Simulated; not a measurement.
The system is Ag wire along [110], 2 atoms a period.

The cell holds 2 atoms: 2 Ag. Cell: a = 8.875 Å, b = 8.267 Å, c = 2.725 Å, α = 90.0°, β = 90.0°, γ = 90.0°. Vacuum lies along a and b. The structure's axis is c.

```xyz
2
Lattice="8.8750 0.0000 0.0000 0.0000 8.2670 0.0000 0.0000 0.0000 2.7249" Properties=species:S:1:pos:R:3
Ag    3.4996    3.3726    0.0000
Ag    5.3754    4.8946    1.3625
```

Method: DFT PBE, plane waves, PAW; channels and complex bands of a perfect wire. Settings: cutoff 420 eV, 1×1×30 k-mesh, smearing width 0.05 eV.

**Question.** Predict the electronic bands.

An even count of 38 valence electrons could fill 19 bands, but bands overlap in energy here, so the system is a metal. Of the bands kept, 2 cross the Fermi level on this path.

Electronic bands along the path, in eV, zero at the Fermi level:

```
  point  band 16  band 17  band 18  band 19  band 20  band 21  band 22  band 23
      Γ    -2.84    -2.83    -2.68    -2.38    -0.31     1.91     2.15     3.45
halfway    -3.04    -3.02    -3.02    -1.80     0.97     3.62     3.93     4.83
      Z    -3.09    -2.49    -2.49     2.56     2.56     5.38     5.38     7.28
```

Wall times in the study that this comes from, which may hold more runs than are used here (Ag, 2 atoms), all on 8 threads of Arm Neoverse V2, shared host:

| run | level | k-mesh | cutoff | wall time |
| --- | --- | --- | --- | --- |
| cell relaxation | PBE | 1×1×28 | 420 eV | 3.7 s |
| SCF, transmission, bands and DOS | PBE | 1×1×30 | 420 eV | 19 s |
| SCF and bands | LDA | 1×1×23 | 420 eV | 1.2 s |
| SCF and bands | PBEsol | 1×1×23 | 420 eV | 1.1 s |
| SCF and bands | r2SCAN | 1×1×23 | 500 eV | 2.5 s |
| SCF and bands | PBE, spin-orbit | 1×1×19 | 420 eV | 8.7 s |
| relaxation of atoms and bands | PBE | 1×1×23 | 420 eV | 1.8 s |
| relaxation of atoms and bands | PBE | 1×1×24 | 420 eV | 1.9 s |
| SCF and bands (altered settings) | LDA | 1×1×23 | 420 eV | 1.1 s |
| SCF and bands (altered settings) | LDA, spin-polarised | 1×1×23 | 420 eV | 2.5 s |

[Logs are printed without paths, hosts, clocks, repeated set-up lines and the standing remarks that a program may print on its own settings, such as how far it seeks lower states.]

[Hosts, paths, dates, database ids (printed as entryN), source tags and the programs' standing remarks are cut or masked in the printed files.]
